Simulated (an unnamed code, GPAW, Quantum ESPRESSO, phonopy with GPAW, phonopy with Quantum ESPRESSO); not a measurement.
## Na3Nb (Pm-3m): zone-centre modes from displaced atoms

Wanted: relaxed cell and Γ modes of Na3Nb (Pm-3m), from more than one program.

Main program and level: unnamed code; DFT PBEsol, scalar-relativistic, plane waves, PAW (first level).

The structure was built from a prototype and need not be the compound's stable phase.

## (1) Starting point

The structure is cubic, space group Pm-3m (No. 221). Conventional cell: a = 4.984 Å, b = 4.984 Å, c = 4.984 Å, α = 90.00°, β = 90.00°, γ = 90.00°. Nearest to Nb lie 12 Na at 3.52 Å. Na has 8 Na at 3.52 Å and 4 Nb at 3.52 Å nearest. Farther neighbours are not listed.

## (2) A first look

A cheap run with smearing and empty bands tells whether the crystal has a gap, which sets the smearing width and the k meshes later on.

Contents of input.yaml:

```yaml
crystal:
  lattice:
    - [4.98448524, 0.0, 0.0]
    - [0.0, 4.98448524, 0.0]
    - [0.0, 0.0, 4.98448524]
  atoms:
    - { symbol: Nb, position: [0.0, 0.0, 0.0] }
    - { symbol: Na, position: [0.0, 0.5, 0.5] }
    - { symbol: Na, position: [0.5, 0.0, 0.5] }
    - { symbol: Na, position: [0.5, 0.5, 0.0] }
kpoints:
  mp_grid: { grid: [4, 4, 4] }
hamiltonian:
  xc: pbesol
scf:
  occupations: { method: gaussian, width: 0.1 }
output:
  forces: true
  stress: true
  eigenvalues: true
```

Started as:

```sh
> dft run input.yaml --threads 2 --pin off --max-ram 5120MiB --backend cpu --events-out ev --progress --plain --runs-dir out
```

Numbers of over 12 decimals in the logs are rounded to 6 here.

What it wrote:

```text
Engine: dft, x86_64-unknown-linux-gnu
Pseudopotentials: kind: paw
Pseudopotential: Nb, paw, valence charge 13, recommended cutoff 420 eV (normal), Nb.paw
Pseudopotential: Na, paw, valence charge 9, recommended cutoff 420 eV (normal), Na.paw
Functional definition: PBEsol
  exchange = pbesol_x
  correlation = pbesol_c
Crystal: 4 atoms, lattice volume = 123.840 Å³
Basis set: ecut = 420 eV, 2469 PW (Γ), exchange–correlation on 72×72×72 points (8 copies of the dense FFT grid, shifted against one another)
Bands: 24, of which v1, the nominal top of the filled ones, is band 20 counted from 1 (19 counted from 0)
Symmetry: 48 space group operations
Space group: Pm-3m (ITA 221), of the structure as read, at distance tolerance 5.0e-5 Å
k-points: 10 of 64
Non-local potential: Nb, projectors of the file, l = 0: 3, l = 1: 2, l = 2: 2, l = 3: 1
Non-local potential: Na, projectors of the file, l = 0: 3, l = 1: 2, l = 2: 1
[...]
E_smearing   = -0.058019  (= −TS)
  E_closure    = -0.000000  (closes the sum)
  Σ components = -8917.830997   (vs F -8917.830997, Δ=0.00e0)
--- Forces (eV/Å), atoms counted from 1 ---
  atom   1  Nb    -0.00000000     0.00000000    -0.00000000
  atom   2  Na     0.00000000     0.00000000     0.00000000
  atom   3  Na     0.00000000    -0.00000000    -0.00000000
  atom   4  Na     0.00000000    -0.00000000    -0.00000000
  max |Σ_I F_I| component: 5.84e-29 eV/Å
--- Stress (GPa, compression-positive) ---
       -2.968906      -0.000000       0.000000
        0.000000      -2.968906       0.000000
        0.000000       0.000000      -2.968906
  P = ⅓ Tr σ = -2.9689 GPa (-29.689 kbar)
--- Band table (eV; the first three rows and the last of 10) ---
  k-point 0: bands = [... 16 lower, 0.1295, 3.2470, 3.2470, 4.0160, 4.0160, 4.0160, 6.0824, 6.0824]
  k-point 1: bands = [... 16 lower, 0.5281, 3.0911, 3.3116, 3.8420, 3.8420, 4.0372, 4.5687, 6.5831]
  k-point 2: bands = [... 16 lower, 1.3558, 2.1251, 3.3791, 3.7024, 3.7024, 4.0588, 4.3148, 7.2951]
  k-point 9: bands = [... 16 lower, 3.1133, 3.1133, 3.1133, 4.1350, 4.3620, 4.3620, 4.6151, 4.6151]
[key lines of the parts left out:]
SCF converged after 8 iterations
Free energy (F): -8917.830997 eV
Fermi energy:    3.688632 eV
```

It took 0.89 s on 2 threads of Intel Xeon 6975P-C (Granite Rapids), shared host; peak memory 0.41 GiB; 1.5 s of CPU time.

Worked out from the results:

```yaml
pressure: -2.969 GPa
volume_per_atom: 30.96 Å³
gap_on_the_k_mesh: 0 eV
```

No gap opens on this mesh, so smearing is kept; the start stands at -3.0 GPa.

## (3) Relaxing the cell and atoms

Harmonic phonons need atoms free of forces, and the cell at zero pressure is wanted, so the reference level first brings cell and atoms to rest.

input.yaml, as its differences from that of step 2:

```diff
@@ -11,3 +11,3 @@
 kpoints:
-  mp_grid: { grid: [4, 4, 4] }
+  mp_grid: { grid: [8, 8, 8] }
 hamiltonian:
@@ -20 +20,6 @@
   eigenvalues: true
+relax:
+  adjacent_minimum: "off"
+  f_tol: 0.005
+  max_steps: 80
+  cell: { stress_tol: 0.05 }
```

What it wrote:

```text
[...]
Crystal: 4 atoms, lattice volume = 123.840 Å³
Basis set: ecut = 420 eV, 2469 PW (Γ), exchange–correlation on 72×72×72 points (8 copies of the dense FFT grid, shifted against one another)
Bands: 24, of which v1, the nominal top of the filled ones, is band 20 counted from 1 (19 counted from 0)
Symmetry: 48 space group operations
[...]
k-points: 35 of 512
[...]
SCF iter   1: F=—  HF=-8917.828331 eV  |F-HF|=—  |Δ(HF+E_count)|=         —  Δρ=8.14e-3  dr2=4.33e-2  ethr=1.77e-3  ⟨swp⟩=4.1  Hψ=2981  notcnv=0
[...]
SCF iter   8: F=-8917.824160 eV  HF=-8917.824160 eV  |F-HF|=7.53e-10  |Δ(HF+E_count)|=   6.05e-9  Δρ=1.72e-6  dr2=5.32e-9  ethr=2.50e-10  ⟨swp⟩=3.1  Hψ=2400  notcnv=0
SCF 1 converged in 8 iterations: F = -8917.824160 eV  dr2 = 5.32e-9
[...]
relax step   1: F+E_penalty+E_count = -8917.82415964 eV  Δ(F+E_penalty+E_count) = +0.000e0 eV  max|allowed force component| = 3.595e-29 eV/Å  Δτ_max = 0.0000 Å  P = -2.925 GPa  Ω = 123.840 Å³  (8 SCF iters, dr2 threshold 1.00e-7 eV, accepted)
[...]
relax step   2: F+E_penalty+E_count = -8917.97253437 eV  Δ(F+E_penalty+E_count) = -1.484e-1 eV  max|allowed force component| = 1.002e-29 eV/Å  Δτ_max = 0.0000 Å  P = -2.019 GPa  Ω = 114.377 Å³  energy of the carried Pulay correction = +2.099e-4 eV  (7 SCF iters, dr2 threshold 4.00e-7 eV, accepted)
[...]
relax step   4: F+E_penalty+E_count = -8918.05661331 eV  Δ(F+E_penalty+E_count) = -1.408e-2 eV  max|allowed force component| = 1.962e-29 eV/Å  Δτ_max = 0.0000 Å  P = -0.182 GPa  Ω = 103.062 Å³  energy of the carried Pulay correction = +4.839e-4 eV  (6 SCF iters, dr2 threshold 4.00e-7 eV, accepted)
[...]
relax step   6: F+E_penalty+E_count = -8918.05630458 eV  Δ(F+E_penalty+E_count) = +8.049e-4 eV  max|allowed force component| = 1.239e-29 eV/Å  Δτ_max = 0.0000 Å  P = -0.010 GPa  Ω = 102.282 Å³  stress off target by 9.58e-3 GPa  SCF on the basis re-selected at this cell (its energy is not comparable with the rows above)  (6 SCF iters)
basis re-selected at this cell: Δ(F+E_penalty+E_count) = +8.049e-4 eV, ΔP = +0.003 GPa vs the last step (what re-selecting the basis moved, of the pressure what is left beyond the Pulay correction that the steps carried, after the strain that the cell walked since its last selection, with what the two solves' SCF thresholds leave and, on support functions, any second-order correction that the steps lacked; it is no measure of the basis error at this ecutwfc). The dense FFT grid was sized anew with the basis: this SCF ran on 32×32×32 points, the steps before it on 36×36×36, so part of this shift can come from that change (see relax.cell in the input reference). [rest of the remark cut]
SCF converged after 6 iterations
Free energy (F): -8918.056305 eV
[...]
Internal energy: -8918.014828 eV  (E = F + TS)
E sigma→0 (E₀):  -8918.035566 eV
Entropy (-TS):   -0.041476 eV (-10.369 meV/atom)
Fermi energy:    5.119811 eV
[...]
--- Stress (GPa, compression-positive) ---
       -0.009576      -0.000000      -0.000000
       -0.000000      -0.009576      -0.000000
       -0.000000      -0.000000      -0.009576
  P = ⅓ Tr σ = -0.0096 GPa (-0.096 kbar)
--- Band table (eV; the first three rows and the last of 35) ---
  k-point 0: bands = [... 16 lower, 1.1015, 4.4768, 4.4768, 5.4973, 5.4973, 5.4973, 7.8586, 7.8586]
  k-point 1: bands = [... 16 lower, 1.2200, 4.4810, 4.5006, 5.4267, 5.4267, 5.5063, 7.0200, 8.0220]
  k-point 2: bands = [... 16 lower, 1.5653, 4.3523, 4.5593, 5.2785, 5.2785, 5.5281, 6.2138, 8.4377]
  k-point 34: bands = [... 16 lower, 4.3741, 4.3741, 4.3741, 5.9451, 5.9715, 5.9715, 6.1543, 6.1543]
--- Relaxed structure (5 steps of the walk, 5 accepted, 1 SCFs on fresh bases) ---
  F+E_penalty+E_count = -8918.05630458 eV   max|allowed force component| = 1.239e-29 eV/Å   (the final SCF, on the basis selected at the relaxed cell)
  cell:  # Å, volume = 102.2816 Å³
    - [4.676625, 0, 0]
    - [0, 4.676625, 0]
    - [0, 0, 4.676625]
  atoms:
    - { symbol: Nb, position: [0, 0, 0] }
    - { symbol: Na, position: [0, 0.5, 0.5] }
    - { symbol: Na, position: [0.5, 0, 0.5] }
    - { symbol: Na, position: [0.5, 0.5, 0] }
```

Wall time 11 s (2 threads); peak memory 0.5 GiB.

Step by step:

```
step  energy less that of the first step (eV)  largest force component (eV/Å)  pressure (GPa)  volume (Å³)
   1                                   0.0000                          0.0000           -2.93       123.84
   2                                  -0.1484                          0.0000           -2.02       114.38
   3                                  -0.2184                          0.0000            1.10        97.79
   4                                  -0.2325                          0.0000           -0.18       103.06
   5                                  -0.2329                          0.0000           -0.01       102.28
  6*                                  -0.2321                          0.0000           -0.01       102.28
```

Relaxation steps marked * repeat the geometry before them on a plane-wave basis chosen anew for their cell, so energy and pressure can jump there.

Forces are held to the 48 operations that the run works with; a distortion that breaks them can't arise in this run.

```csv
"conventional cell, symmetrised",before,after,change
a (Å),4.984,4.677,-6.2 %
b (Å),4.984,4.677,-6.2 %
c (Å),4.984,4.677,-6.2 %
volume (Å³/atom),30.96,25.57,-17.4 %
```

The relaxed structure:

```cif
data_structure
_symmetry_space_group_name_H-M 'P 1'
_symmetry_Int_Tables_number 1
_cell_length_a 4.6766
_cell_length_b 4.6766
_cell_length_c 4.6766
_cell_angle_alpha 90.000
_cell_angle_beta 90.000
_cell_angle_gamma 90.000
_cell_volume 102.28
loop_
_atom_site_label
_atom_site_type_symbol
_atom_site_fract_x
_atom_site_fract_y
_atom_site_fract_z
_atom_site_occupancy
Nb1 Nb 0.00000 0.00000 0.00000 1
Na2 Na 0.00000 0.50000 0.50000 1
Na3 Na 0.50000 0.00000 0.50000 1
Na4 Na 0.50000 0.50000 0.00000 1
```

Numbers from this step:

| Item | Value |
| --- | --- |
| pressure | -0.009576 GPa |
| volume per atom | 25.57 Å³ |

## (4) Relaxation

The search is taken up again from its last cell.

input.yaml, as its differences from that of step 3:

```diff
@@ -2,5 +2,5 @@
   lattice:
-    - [4.98448524, 0.0, 0.0]
-    - [0.0, 4.98448524, 0.0]
-    - [0.0, 0.0, 4.98448524]
+    - [4.6766248779, 0.0, 0.0]
+    - [0.0, 4.6766248779, 0.0]
+    - [0.0, 0.0, 4.6766248779]
   atoms:
```

What it wrote:

```text
[...]
Crystal: 4 atoms, lattice volume = 102.282 Å³
Basis set: ecut = 420 eV, 2007 PW (Γ), exchange–correlation on 64×64×64 points (8 copies of the dense FFT grid, shifted against one another)
Bands: 24, of which v1, the nominal top of the filled ones, is band 20 counted from 1 (19 counted from 0)
Symmetry: 48 space group operations
[...]
k-points: 35 of 512
[...]
SCF iter   1: F=—  HF=-8918.057537 eV  |F-HF|=—  |Δ(HF+E_count)|=         —  Δρ=3.29e-3  dr2=7.04e-3  ethr=1.77e-3  ⟨swp⟩=4.9  Hψ=3053  notcnv=0
[...]
SCF iter   6: F=-8918.056305 eV  HF=-8918.056305 eV  |F-HF|=2.88e-9  |Δ(HF+E_count)|=   4.05e-8  Δρ=4.99e-6  dr2=3.28e-8  ethr=2.50e-10  ⟨swp⟩=4.2  Hψ=2648  notcnv=0
SCF 1 converged in 6 iterations: F = -8918.056305 eV  dr2 = 3.28e-8
[...]
relax step   1: F+E_penalty+E_count = -8918.05630457 eV  Δ(F+E_penalty+E_count) = +0.000e0 eV  max|allowed force component| = 1.964e-28 eV/Å  Δτ_max = 0.0000 Å  P = -0.009 GPa  Ω = 102.282 Å³  (6 SCF iters, dr2 threshold 1.00e-7 eV, accepted)
[...]
SCF 2 converged in 6 iterations: F = -8918.056305 eV  dr2 = 3.65e-11
[...]
relax step   2: F+E_penalty+E_count = -8918.05630458 eV  Δ(F+E_penalty+E_count) = -3.396e-9 eV  max|allowed force component| = 2.662e-28 eV/Å  Δτ_max = 0.0000 Å  P = -0.010 GPa  Ω = 102.282 Å³  stress off target by 9.58e-3 GPa  SCF on the basis re-selected at this cell (its energy is not comparable with the rows above)  (6 SCF iters)
basis re-selected at this cell: Δ(F+E_penalty+E_count) = -3.396e-9 eV, ΔP = -0.000 GPa vs the last step (what re-selecting the basis moved, of the pressure what is left beyond the Pulay correction that the steps carried, after the strain that the cell walked since its last selection, with what the two solves' SCF thresholds leave and, on support functions, any second-order correction that the steps lacked; it is no m [...]
SCF converged after 6 iterations
Free energy (F): -8918.056305 eV
[...]
Internal energy: -8918.014828 eV  (E = F + TS)
E sigma→0 (E₀):  -8918.035566 eV
Entropy (-TS):   -0.041476 eV (-10.369 meV/atom)
Fermi energy:    5.119808 eV
[...]
--- Stress (GPa, compression-positive) ---
       -0.009583      -0.000000       0.000000
       -0.000000      -0.009583       0.000000
        0.000000       0.000000      -0.009583
  P = ⅓ Tr σ = -0.0096 GPa (-0.096 kbar)
--- Band table (eV; the first three rows and the last of 35) ---
  k-point 0: bands = [... 16 lower, 1.1015, 4.4768, 4.4768, 5.4973, 5.4973, 5.4973, 7.8586, 7.8586]
  k-point 1: bands = [... 16 lower, 1.2200, 4.4810, 4.5006, 5.4267, 5.4267, 5.5063, 7.0200, 8.0220]
  k-point 2: bands = [... 16 lower, 1.5653, 4.3523, 4.5593, 5.2785, 5.2785, 5.5281, 6.2138, 8.4377]
  k-point 34: bands = [... 16 lower, 4.3741, 4.3741, 4.3741, 5.9451, 5.9715, 5.9715, 6.1543, 6.1543]
--- Relaxed structure (1 steps of the walk, 1 accepted, 1 SCFs on fresh bases) ---
[...]
cell:  # Å, volume = 102.2816 Å³
    - [4.6766248779, 0.0, 0.0]
    - [0.0, 4.6766248779, 0.0]
    - [0.0, 0.0, 4.6766248779]
  atoms:
    - { symbol: Nb, position: [0.0, 0.0, 0.0] }
    - { symbol: Na, position: [0.0, 0.500000, 0.500000] }
    - { symbol: Na, position: [0.500000, 0.0, 0.500000] }
    - { symbol: Na, position: [0.500000, 0.500000, 0.0] }
```

The job ended after 3.4 s (2 threads; peak memory 0.47 GiB; 6.3 s of CPU time).

Little changed from the start: no atom moved by 0.005 Å and no cell edge by 0.1 %.

Numbers from this step:

```yaml
pressure: -0.009583 GPa
```

## (5) Tight relaxation

Linear response wants forces and stress near zero, so the relaxation is tightened. Mesh or smearing change with it, which can move the cell a little.

input.yaml, the sections that differ from step 4:

```yaml
scf:
  occupations: { method: methfessel_paxton, width: 0.15 }
relax:
  adjacent_minimum: "off"
  f_tol: 0.001
  max_steps: 60
  cell: { stress_tol: 0.01 }
# crystal, kpoints, hamiltonian, output: as in step 4
```

What it wrote:

```text
[...]
Crystal: 4 atoms, lattice volume = 102.282 Å³
Basis set: ecut = 420 eV, 2007 PW (Γ), exchange–correlation on 64×64×64 points (8 copies of the dense FFT grid, shifted against one another)
Bands: 24, of which v1, the nominal top of the filled ones, is band 20 counted from 1 (19 counted from 0)
Symmetry: 48 space group operations
[...]
k-points: 35 of 512
[...]
SCF iter   1: F=—  HF=-8918.035051 eV  |F-HF|=—  |Δ(HF+E_count)|=         —  Δρ=3.10e-3  dr2=5.29e-3  ethr=1.77e-3  ⟨swp⟩=4.6  Hψ=2973  notcnv=0
[...]
SCF iter   6: F=-8918.034081 eV  HF=-8918.034081 eV  |F-HF|=3.17e-9  |Δ(HF+E_count)|=   5.40e-8  S|Δr|=    0.00e0  Δρ=4.88e-6  dr2=3.23e-8  ethr=2.50e-10  ⟨swp⟩=4.1  Hψ=2622  notcnv=0
SCF 1 converged in 6 iterations: F = -8918.034081 eV  dr2 = 3.23e-8
[...]
relax step   1: F+E_penalty+E_count = -8918.03408148 eV  Δ(F+E_penalty+E_count) = +0.000e0 eV  max|allowed force component| = 1.874e-28 eV/Å  Δτ_max = 0.0000 Å  P = -0.044 GPa  Ω = 102.282 Å³  (6 SCF iters, dr2 threshold 1.00e-7 eV, accepted)
[...]
relax step   2: F+E_penalty+E_count = -8918.03410757 eV  Δ(F+E_penalty+E_count) = -2.608e-5 eV  max|allowed force component| = 1.854e-29 eV/Å  Δτ_max = 0.0000 Å  P = -0.019 GPa  Ω = 102.168 Å³  energy of the carried Pulay correction = +3.648e-6 eV  (4 SCF iters, dr2 threshold 4.87e-9 eV, accepted)
[...]
relax step   4: F+E_penalty+E_count = -8918.03410963 eV  Δ(F+E_penalty+E_count) = +5.851e-6 eV  max|allowed force component| = 8.345e-30 eV/Å  Δτ_max = 0.0000 Å  P = +0.000 GPa  Ω = 102.082 Å³  stress off target by 1.63e-4 GPa  SCF on the basis re-selected at this cell (its energy is not comparable with the rows above)  (8 SCF iters)
[...]
SCF converged after 8 iterations
Stability not checked: this state was not tested for a lower state beside it, because cold or Methfessel-Paxton smearing, or corrected tetrahedra, fill the levels in a way that the test cannot read (fill_not_monotonic; see scf.lower_state_search)
Free energy (F): -8918.034110 eV
[...]
Internal energy: -8918.035410 eV  (E = F + TS)
E sigma→0 (E₀):  -8918.034435 eV
Entropy (-TS):   0.001300 eV (0.325 meV/atom)
Fermi energy:    5.134347 eV
[...]
--- Stress (GPa, compression-positive) ---
        0.000163      -0.000000       0.000000
       -0.000000       0.000163       0.000000
        0.000000       0.000000       0.000163
  P = ⅓ Tr σ = 0.0002 GPa (0.002 kbar)
--- Band table (eV; the first three rows and the last of 35) ---
  k-point 0: bands = [... 16 lower, 1.1124, 4.4864, 4.4864, 5.5079, 5.5079, 5.5079, 7.8784, 7.8784]
  k-point 1: bands = [... 16 lower, 1.2310, 4.4909, 4.5102, 5.4373, 5.4373, 5.5168, 7.0385, 8.0419]
  k-point 2: bands = [... 16 lower, 1.5768, 4.3640, 4.5689, 5.2891, 5.2891, 5.5387, 6.2297, 8.4579]
  k-point 34: bands = [... 16 lower, 4.3845, 4.3845, 4.3845, 5.9633, 5.9832, 5.9832, 6.1715, 6.1715]
--- Relaxed structure (3 steps of the walk, 3 accepted, 1 SCFs on fresh bases) ---
[...]
cell:  # Å, volume = 102.0817 Å³
    - [4.673576, 0, 0]
    - [0, 4.673576, 0]
    - [0, 0, 4.673576]
  atoms:
    - { symbol: Nb, position: [0, 0, 0] }
    - { symbol: Na, position: [0, 0.5, 0.5] }
    - { symbol: Na, position: [0.5, 0, 0.5] }
    - { symbol: Na, position: [0.5, 0.5, 0] }
```

Elapsed: 5.1 s, on 2 threads; peak memory 0.47 GiB; 9.5 s of CPU time.

Little changed from the start: no atom moved by 0.005 Å and no cell edge by 0.1 %.

Numbers from this step:

- pressure: 1.63e-4 GPa
- volume per atom: 25.52 Å³

The pressure is down to 1.6e-4 GPa, small enough for phonons.

[end of part 1 of 3]

[Host names and launcher messages were left out of these logs when they were recorded.]

[Logs are printed without paths, hosts, clocks, repeated set-up lines and the standing remarks that a program may print on its own settings, such as how far it seeks lower states.]

[Hosts, paths, dates, database ids (printed as entryN), source tags and the programs' standing remarks are cut or masked in the printed files.]

[This study's Quantum ESPRESSO runs used version 7.5.]
